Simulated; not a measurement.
# Tl chain started as a zigzag: one chain at several levels of theory, part 2 of 4

Wanted: the relaxed geometry and the open channels of the Tl chain started as a zigzag, by several methods.

DFT PBE, plane waves, PAW; relaxation of a chain's period (the session's first sound run).

So far. Step 2 (Relaxation of atoms and period, level PBE, cutoff 420 …): The cell's length comes to 3.078 Å with no moment. That is -37 % against the start, more than a small adjustment.

In doubt: warnings of the run leave room for a lower electronic state (step 4), so energies may not be the lowest and differences between runs may mislead.

### Step 3. Bands of the perfect wire, level PBE, k-mesh 1×1×26

This step: DFT PBE, plane waves, PAW; channels and complex bands of a perfect chain.

At the relaxed period the Bloch states of the perfect chain are found at each energy: those that move forward count the open channels, and those that decay describe how a disturbance dies away inside the wire itself. An energy step of 0.035 eV is under the 0.039 eV that the program asks for its thermal average at 300 K.

Input file input.yaml:

```yaml
crystal:
  lattice:
    - [9.0, 0.0, 0.0]
    - [0.0, 7.5, 0.0]
    - [0.0, 0.0, 3.0778494499]
  atoms:
    - { symbol: Tl, position: [0.32544377, 0.5, 0.0] }
    - { symbol: Tl, position: [0.67455623, 0.5, 0.5] }
kpoints:
  mp_grid: { grid: [1, 1, 26] }
  band_path: { path: ["Γ", Z], npoints: 60 }
scf:
  occupations: { method: fermi_dirac, width: 0.05 }
hamiltonian:
  xc: pbe
output:
  transmission:
    e_range: [-2, 2]
    de: 0.035
    kmesh: [1, 1]
    reduced_basis: true
    leads: [[0, 0]]
  dos: { projected: true, e_range: [-6, 4] }
  write_potential: true
  write_density: true
  volumetric_format: npy
  elf: true
```

Started as:

```
dft run input.yaml --threads 4 --pin off --max-ram 8192MiB --backend cpu --events-out ev --progress --plain --runs-dir out
```

Numbers of over 12 decimals in the logs are rounded to 6 here.

The program printed:

```text
[...]
Crystal: 2 atoms, lattice volume = 207.755 Å³
Basis set: ecut = 420 eV, 4049 PW (Γ)
Bands: 17, of which v1, the nominal top of the filled ones, is band 13 counted from 1 (12 counted from 0)
Symmetry: 8 space group operations
[...]
k-points: 14 of 26
[...]
SCF iter   1: F=—  HF=-22887.248624 eV  |F-HF|=—  |Δ(HF+E_count)|=         —  Δρ=1.55e-3  dr2=1.15e-2  ethr=1.77e-3  ⟨swp⟩=5.9  Hψ=1201  notcnv=0
[...]
SCF iter   7: F=-22887.249253 eV  HF=-22887.249253 eV  |F-HF|=9.13e-9  |Δ(HF+E_count)|=   1.42e-9  Δρ=2.59e-6  dr2=1.41e-8  ethr=3.85e-10  ⟨swp⟩=2.7  Hψ=614  notcnv=0
SCF 1 converged in 7 iterations: F = -22887.249253 eV  dr2 = 1.41e-8
[...]
NSCF: frozen V_eff on 61 k-points
transmission: 4 of 24 steps passed
transmission: 8 of 24 steps passed
[...]
transmission: 24 of 24 steps passed
WARN: The output density's exchange-correlation potential varies sharply where the density is thin. Do not read a vacuum level from v_tot or v_xc, or from such a field of the output density. On a cell that repeats whose density bears no net charge and no dipole along the vacuum's axis use v_es (v_loc + v_h of the components); under efield.dipole_correction with no amplitude use v_es + v_field, which holds any externa [...]
SCF converged after 7 iterations
Free energy (F): -22887.249253 eV
[...]
Internal energy: -22887.235581 eV  (E = F + TS)
E sigma→0 (E₀):  -22887.242417 eV
Entropy (-TS):   -0.013671 eV (-6.836 meV/atom)
Fermi energy:    0.317603 eV
[...]
--- Band table (eV; the first three rows and the last of 14) ---
  k-point 0: bands = [... 9 lower, -10.9308, -7.5865, -6.0519, -0.4916, -0.0528, 1.4223, 2.9597, 3.7371]
  k-point 1: bands = [... 9 lower, -10.9386, -7.5639, -6.0314, -0.4610, -0.0238, 1.4511, 2.9823, 3.7600]
  k-point 2: bands = [... 9 lower, -10.9612, -7.4955, -5.9692, -0.3699, 0.0628, 1.5368, 3.0501, 3.8270]
  k-point 13: bands = [... 9 lower, -10.7963, -3.5022, -3.5022, -0.4682, -0.4682, 3.6850, 3.6850, 3.9001]
--- Transmission ---
  basis      : 595 plane waves across, 4 finite elements along
  points     : 1, standing for a mesh of 1 x 1
  filling    : by the input's occupations and mesh, since the crystals that have channels conduct as metals do. If one of these is a semiconductor, that mesh has misplaced its level
  energies   : 115 from -2.000000 to 1.990000 eV about the Fermi level, 0.035000 eV apart; the leads are filled to 0.000000 eV, and channels, transmission and decay are at -0.005000 eV
  crystal 0  : Tl2, at the sites [0, 0], period 3.0778 Å: whole cells are its period
    offset         : up to 0.0000 Å between an atom of the period and one for which it stands
    filled         : 12.0 meV over the level at which it is neutral
    channels       : 4.000000e0 a spin
    conductance    : 4.5915e14 S/m² at 300 K; may be off by some 0.0 % by where its bands' edges are placed, 0.0 % from the distance to neutral
```

Run time: 33 s. Hardware: 4 threads of Arm Neoverse V2, shared host; peak memory 0.68 GiB; 1.9 min of CPU time.

Reading the cycles: dr2 is the Hartree energy of the density residual (eV), the measure of convergence; HF is the Harris–Foulkes estimate of the energy, which meets the free energy F at convergence.

This step gave:

| Property | Result |
| --- | --- |
| energy at zero smearing | -22887.2424 eV |
| channels at the energy nearest the Fermi level, one spin | 4 |
| conductance of the lead as this run defines it | 4.000 G₀ |
| band gap | 0 eV |

Open channels of the lead, one spin against energy, zero at the Fermi level:

```
energy (eV)  open channels of the lead, one spin
     -0.985                                    0
     -0.915                                    2
     -0.810                                    2
     -0.705                                    3
     -0.600                                    3
     -0.495                                    3
     -0.390                                    3
     -0.285                                    4
     -0.215                                    4
     -0.110                                    4
     -0.005                                    4
      0.100                                    4
      0.205                                    4
      0.310                                    4
      0.415                                    4
      0.485                                    4
      0.590                                    4
      0.695                                    4
      0.800                                    4
      0.905                                    4
      1.010                                    4
      1.115                                    5
      1.185                                    5
      1.290                                    5
      1.395                                    3
      1.500                                    3
      1.605                                    3
      1.710                                    3
      1.815                                    3
      1.885                                    3
```

The slowest values at each energy, most degenerate partners merged, listed up to 1.5 1/Å. The Im kz of the slowest decaying states by energy, zero at the Fermi level:

```
energy (eV)  decay 1 (Å⁻¹)  decay 2 (Å⁻¹)  decay 3 (Å⁻¹)  decay 4 (Å⁻¹)
    -2.0000          0.130          0.475          0.563          0.740
    -1.7550          0.122          0.426          0.522          0.716
    -1.5100          0.107          0.369          0.477          0.690
    -1.2650         0.0852          0.300          0.426          0.662
    -0.9850         0.0360          0.187          0.355          0.627
    -0.7400          0.277          0.594          0.867          0.962
    -0.4950          0.162          0.557          0.849          0.927
    -0.2500          0.516          0.829          0.890           1.07
    -0.0050          0.471          0.809          0.851           1.04
     0.2400          0.419          0.787          0.810           1.01
     0.4850          0.357          0.763          0.768          0.986
     0.7650          0.267          0.716          0.733          0.953
     1.0100          0.142          0.668          0.706          0.922
     1.2550          0.615          0.675          0.890          0.938
     1.5000         0.0389          0.558          0.642          0.857
     1.7450         0.0497          0.495          0.606          0.822
```

Electronic bands along the path, in eV, zero at the Fermi level:

```
  point  band 11  band 12  band 13  band 14  band 15  band 16  band 17
      Γ    -7.90    -6.37    -0.81    -0.37     1.10     2.64     3.42
halfway    -6.88    -5.44     0.40     0.79     2.23     3.22     3.58
      Z    -3.82    -3.82    -0.79    -0.79     3.37     3.37     3.58
```

The electronic bands as a text plot (rows in eV, shown from -7.9 to 2.9 only):

```
    2.7 |***************              **********       *****
    2.3 |                          *******      ********
    1.8 |                  ********       *** *****
    1.4 |    **************              ***********
    0.9 |****                       ********** **   ***
    0.5 |                    ***********         **    **
    0.0 |          ****************                ***   ****
   -0.5 |*******************                          ***    ***
   -0.9 |*********                                       ********
   -1.4 |
   -1.8 |
   -2.3 |
   -2.7 |
   -3.2 |
   -3.6 |                                              **********
   -4.1 |                                          ****      ****
   -4.5 |                                     *****      ****
   -5.0 |                               ******       ****
   -5.4 |                         ******          ***
   -5.9 |               **********            ****
   -6.3 |***************                 *****
   -6.8 |                           *****
   -7.2 |                   ********
   -7.7 |*******************
         Γ                                                      Z
```

Electrostatic potential energy in the ca plane at fractional y = 0.500, with atoms of Tl within 0.2 Å of it. With pseudopotentials it is smooth inside the atoms' cores, unlike the true potential.

Values in eV, 24 rows by 16 columns, each cell a mean:
```
  4   4   4   4   4   4   4   4   4   4   4   4   4   4   4   4
  4   4   4   4   4   4   4   4   4   4   4   4   4   4   4   4
  4   4   4   4   4   4   3   3   3   3   3   4   4   4   4   4
  4   4   3   3   3   2   1   1   1   1   1   2   3   3   3   4
  3   3   2   1  -1  -3  -5  -7  -8  -7  -5  -3  -1   1   2   3
  2   1   0  -3  -9 -18 -27 -33 -34 -33 -27 -18  -9  -3   0   1
  0  -1  -4 -11 -26 -41 -46 -46 -45 -46 -46 -41 -26 -11  -4  -1
  0  -2  -5 -17 -36 -46 -46 -42 -39 -42 -46 -46 -36 -17  -5  -2
  0  -1  -4 -12 -28 -42 -46 -45 -45 -45 -46 -42 -28 -12  -4  -1
  1   1  -1  -4 -10 -20 -30 -35 -37 -35 -30 -20 -10  -4  -1   1
  2   2   1   0  -1  -4  -6  -8  -9  -8  -6  -4  -1   0   1   2
  2   2   1   1   1   1   1   0   0   0   1   1   1   1   1   2
 -3  -3  -2  -1   0   1   2   2   2   2   2   1   0  -1  -2  -3
-23 -21 -17 -10  -5  -2   0   1   2   1   0  -2  -5 -10 -17 -21
-45 -45 -42 -34 -20  -8  -3   0   1   0  -3  -8 -20 -34 -42 -45
-41 -43 -46 -46 -35 -16  -5  -2   0  -2  -5 -16 -35 -46 -46 -43
-42 -44 -46 -45 -33 -15  -5  -1   0  -1  -5 -15 -33 -45 -46 -44
-44 -43 -39 -30 -16  -6  -2   0   1   0  -2  -6 -16 -30 -39 -43
-18 -17 -13  -8  -3  -1   1   2   2   2   1  -1  -3  -8 -13 -17
 -1  -1   0   0   1   2   3   3   3   3   3   2   1   0   0  -1
  3   3   3   3   3   4   4   4   4   4   4   4   3   3   3   3
  4   4   4   4   4   4   4   4   4   4   4   4   4   4   4   4
  4   4   4   4   4   4   4   4   4   4   4   4   4   4   4   4
  4   4   4   4   4   4   4   4   4   4   4   4   4   4   4   4
```
Columns run along c (3.1 Å; values clipped at the 3rd and 97th percentile), rows up along a (9.0 Å). Atoms in or near the plane, at fractional coordinates: Tl at (0.00, 0.33), Tl at (0.50, 0.67).

Valence density in the ca plane at fractional y = 0.500, with atoms of Tl within 0.2 Å of it. It is the smooth field of the valence electrons, not physical close to the nuclei.

Values in e/Å³, 24 rows by 16 columns, each cell a mean:
```
0.0 0.0 0.0 0.0 0.0 0.0 0.0 0.0 0.0 0.0 0.0 0.0 0.0 0.0 0.0 0.0
0.0 0.0 0.0 0.0 0.0 0.0 0.0 0.0 0.0 0.0 0.0 0.0 0.0 0.0 0.0 0.0
0.0 0.0 0.0 0.0 0.0 0.0 0.0 0.0 0.0 0.0 0.0 0.0 0.0 0.0 0.0 0.0
0.0 0.0 0.0 0.1 0.1 0.1 0.1 0.1 0.1 0.1 0.1 0.1 0.1 0.1 0.0 0.0
0.1 0.1 0.1 0.1 0.2 0.3 0.3 0.4 0.4 0.4 0.3 0.3 0.2 0.1 0.1 0.1
0.1 0.1 0.2 0.3 0.5 0.8 1.3 1.7 1.8 1.7 1.3 0.8 0.5 0.3 0.2 0.1
0.2 0.2 0.3 0.6 1.2 2.1 3.5 4.7 5.3 4.7 3.5 2.1 1.2 0.6 0.3 0.2
0.2 0.3 0.4 0.8 1.6 3.1 5.2 7.6 8.7 7.6 5.2 3.1 1.6 0.8 0.4 0.3
0.2 0.2 0.3 0.6 1.2 2.3 3.7 5.1 5.7 5.1 3.7 2.3 1.2 0.6 0.3 0.2
0.1 0.1 0.2 0.3 0.5 0.9 1.4 1.8 2.0 1.8 1.4 0.9 0.5 0.3 0.2 0.1
0.1 0.1 0.1 0.2 0.2 0.3 0.4 0.5 0.5 0.5 0.4 0.3 0.2 0.2 0.1 0.1
0.1 0.1 0.1 0.1 0.1 0.1 0.1 0.1 0.2 0.1 0.1 0.1 0.1 0.1 0.1 0.1
0.3 0.3 0.2 0.2 0.2 0.1 0.1 0.1 0.1 0.1 0.1 0.1 0.2 0.2 0.2 0.3
1.1 1.0 0.8 0.5 0.4 0.2 0.2 0.1 0.1 0.1 0.2 0.2 0.4 0.5 0.8 1.0
3.7 3.4 2.5 1.6 0.9 0.5 0.3 0.2 0.2 0.2 0.3 0.5 0.9 1.6 2.5 3.4
8.0 7.0 4.9 2.9 1.5 0.8 0.4 0.2 0.2 0.2 0.4 0.8 1.5 2.9 4.9 7.0
7.4 6.5 4.6 2.8 1.5 0.7 0.4 0.2 0.2 0.2 0.4 0.7 1.5 2.8 4.6 6.5
3.2 2.9 2.1 1.4 0.8 0.4 0.2 0.2 0.2 0.2 0.2 0.4 0.8 1.4 2.1 2.9
0.9 0.8 0.6 0.5 0.3 0.2 0.1 0.1 0.1 0.1 0.1 0.2 0.3 0.5 0.6 0.8
0.2 0.2 0.2 0.1 0.1 0.1 0.1 0.0 0.0 0.0 0.1 0.1 0.1 0.1 0.2 0.2
0.1 0.1 0.1 0.0 0.0 0.0 0.0 0.0 0.0 0.0 0.0 0.0 0.0 0.0 0.1 0.1
0.0 0.0 0.0 0.0 0.0 0.0 0.0 0.0 0.0 0.0 0.0 0.0 0.0 0.0 0.0 0.0
0.0 0.0 0.0 0.0 0.0 0.0 0.0 0.0 0.0 0.0 0.0 0.0 0.0 0.0 0.0 0.0
0.0 0.0 0.0 0.0 0.0 0.0 0.0 0.0 0.0 0.0 0.0 0.0 0.0 0.0 0.0 0.0
```
Columns run along c (3.1 Å), rows up along a (9.0 Å). Atoms in or near the plane, at fractional coordinates: Tl at (0.00, 0.33), Tl at (0.50, 0.67).

ELF in the ca plane at fractional y = 0.500, with atoms of Tl within 0.2 Å of it. It is the smooth field of the valence electrons, not physical close to the nuclei.

Ten even steps from '0' (0.01) to '9' (0.41), each cell a mean:
```
1111222222222111
2223344444443322
3345677787776543
4567899999998765
5678999999999876
6688999989999886
6779974111479977
6679940000049976
5678973101379876
5567899888998765
4456677888776654
5444455555554444
7766554444455667
9998776555677899
4469987656789964
0015997666799510
0015997666799510
5679988767889976
9999987666789999
9999986555689999
9888765444567888
6655443333344556
3332222222222233
1111111111111111
```
Columns run along c (3.1 Å), rows up along a (9.0 Å). Atoms in or near the plane, at fractional coordinates: Tl at (0.00, 0.33), Tl at (0.50, 0.67).

By hand: the program gives 4.5915 × 10^14 S/m² over the cell's cross-section of 67.50 Å² = 6.750 × 10^-19 m², so one cell conducts 3.099 × 10^-4 S. Divided by G0 = 2e²/h = 7.748 × 10^-5 S this is 4.00 G0, a resistance of 3.23 kΩ.

At the computed energy nearest the Fermi level there are 4 channels a spin, and the thermal average gives 4.00 G₀.

### Step 4. The relaxed wire

This step: DFT RPBE, plane waves, PAW; relaxation of a chain's period.

The relaxation is repeated under another functional. RPBE strengthens the exchange enhancement and tends to longer, weaker bonds than PBE.

Input file input.yaml:

```yaml
crystal:
  lattice:
    - [9.0, 0.0, 0.0]
    - [0.0, 7.5, 0.0]
    - [0.0, 0.0, 4.8650412367]
  atoms:
    - { symbol: Tl, position: [0.428144769, 0.5, 0.0], spin: 0.5 }
    - { symbol: Tl, position: [0.571855231, 0.5, 0.5], spin: 0.5 }
magnetization:
  spin_polarized: true
kpoints:
  mp_grid: { grid: [1, 1, 17] }
scf:
  occupations: { method: fermi_dirac, width: 0.05 }
hamiltonian:
  xc: rpbe
relax:
  cell: { fix: [a, b, alpha, beta, gamma] }
  max_steps: 60
```

The program printed:

```text
[...]
Crystal: 2 atoms, lattice volume = 328.390 Å³
Basis set: ecut = 420 eV, 6395 PW (Γ), exchange–correlation on 128×108×72 points (8 copies of the dense FFT grid, shifted against one another)
Bands: 18, of which v1, the nominal top of the filled ones, is band 13 counted from 1 (12 counted from 0)
Symmetry: 8 space group operations
[...]
0.000000       0.177581       0.000000
        0.000000       0.000000      -0.043466
  P = ⅓ Tr σ = -0.2083 GPa (-2.083 kbar)
--- Relaxed structure (14 steps of the walk, 13 accepted, 1 SCFs on fresh bases) ---
[...]
cell:  # Å, volume = 212.0014 Å³
    - [9.0, 0.0, 0.0]
    - [0.0, 7.5, 0.0]
    - [0.0, 0.0, 3.140762]
  atoms:
    - { symbol: Tl, position: [0.319630, 0.5, 0.0] }
    - { symbol: Tl, position: [0.680370, 0.5, 0.5] }
[key lines of the parts left out:]
SCF converged after 6 iterations
Magnetization: -0.0000 μB (13.0000 up, 13.0000 down)
Free energy (F): -22917.496157 eV
Fermi energy:    0.460230 eV
```

Elapsed: 36 s, on 4 threads; peak memory 0.6 GiB.

Step by step:

```
step  energy less that of the first step (eV)  largest force component (eV/Å)  pressure (GPa)  volume (Å³)
   1                                   0.0000                          1.1157            1.18       328.39
   2                                  -0.3330                          0.2867            0.30       336.96
   3                                  -0.3681                          0.1308            0.10       336.17
   4                                  -0.3788                          0.1245           -0.11       328.67
   5                                  -0.3881                          0.0830           -0.07       326.74
   6                                  -0.4365                          0.0197           -0.05       310.32
   7                                  -0.4823                          0.0469            0.03       294.28
   8                                  -0.5515                          0.1610           -0.02       278.08
   9                                  -0.6694                          0.2299           -0.20       262.06
  10                                  -0.8673                          0.1728           -0.42       246.04
  11                                  -1.0328                          0.1631           -0.47       230.02
  12                                  -1.1574                          0.0035           -0.29       214.17
  13                                  -1.1551                          0.0228            0.01       208.64
  14                                  -1.1600                          0.0003           -0.20       212.00
 15*                                  -1.1582                          0.0003           -0.21       212.00
```

Relaxation steps marked * repeat the geometry before them on a plane-wave basis chosen anew for their cell, so energy and pressure can jump there. Relaxation step 13 was tried and not accepted.

Forces are held to the 8 operations that the run works with; a distortion that breaks them can't arise in this run.

```
cell as run  before  after   change
      c (Å)   4.865  3.141  -35.4 %
```

The atoms that moved most (Å, along periodic axes as changes of fractional coordinates times the final cell, across vacuum about the mean position):

```
atom      dx     dy     dz  length
 Tl1  -0.977  0.000  0.000   0.977
 Tl2   0.977  0.000  0.000   0.977
```

Final coordinates:

```xyz
2
Lattice="9.0000 0.0000 0.0000 0.0000 7.5000 0.0000 0.0000 0.0000 3.1408" Properties=species:S:1:pos:R:3
Tl    2.8767    3.7500    0.0000
Tl    6.1233    3.7500    1.5704
```

The cell's length comes to 3.141 Å, +2.0 % against the first run, with no moment. That is -35 % against the start, more than a small adjustment.

### Step 5. Bands of the perfect wire, level RPBE, k-mesh 1×1×26

This step: DFT RPBE, plane waves, PAW; channels and complex bands of a perfect chain.

The channels are counted again under RPBE, at the period that it gave.

Input file input.yaml:

```yaml
crystal:
  lattice:
    - [9.0, 0.0, 0.0]
    - [0.0, 7.5, 0.0]
    - [0.0, 0.0, 3.1407615775]
  atoms:
    - { symbol: Tl, position: [0.319630249, 0.5, 0.0] }
    - { symbol: Tl, position: [0.680369751, 0.5, 0.5] }
kpoints:
  mp_grid: { grid: [1, 1, 26] }
  band_path: { path: ["Γ", Z], npoints: 60 }
scf:
  occupations: { method: fermi_dirac, width: 0.05 }
hamiltonian:
  xc: rpbe
output:
  transmission:
    e_range: [-2, 2]
    de: 0.035
    kmesh: [1, 1]
    reduced_basis: true
    leads: [[0, 0]]
  dos: { projected: true, e_range: [-6, 4] }
```

The program printed:

```text
[...]
Crystal: 2 atoms, lattice volume = 212.001 Å³
Basis set: ecut = 420 eV, 4157 PW (Γ)
Bands: 17, of which v1, the nominal top of the filled ones, is band 13 counted from 1 (12 counted from 0)
Symmetry: 8 space group operations
[...]
k-points: 14 of 26
[...]
k-point 13: bands = [... 9 lower, -10.8017, -3.5404, -3.5404, -0.3290, -0.3290, 3.6890, 3.6890, 3.8230]
--- Transmission ---
  basis      : 595 plane waves across, 4 finite elements along
  points     : 1, standing for a mesh of 1 x 1
[...]
crystal 0  : Tl2, at the sites [0, 0], period 3.1408 Å: whole cells are its period
[...]
filled         : 18.8 meV over the level at which it is neutral
    channels       : 4.000000e0 a spin
[...]
[key lines of the parts left out:]
SCF converged after 7 iterations
Free energy (F): -22917.476186 eV
Fermi energy:    0.476257 eV
```

Elapsed: 27 s, on 4 threads; peak memory 0.68 GiB.

At the computed energy nearest the Fermi level there are 4 channels a spin, and the thermal average gives 4.00 G₀.

(Continued in part 3 of 4.)

[Logs are printed without paths, hosts, clocks, repeated set-up lines and the standing remarks that a program may print on its own settings, such as how far it seeks lower states.]

[Hosts, paths, dates, database ids (printed as entryN), source tags and the programs' standing remarks are cut or masked in the printed files.]
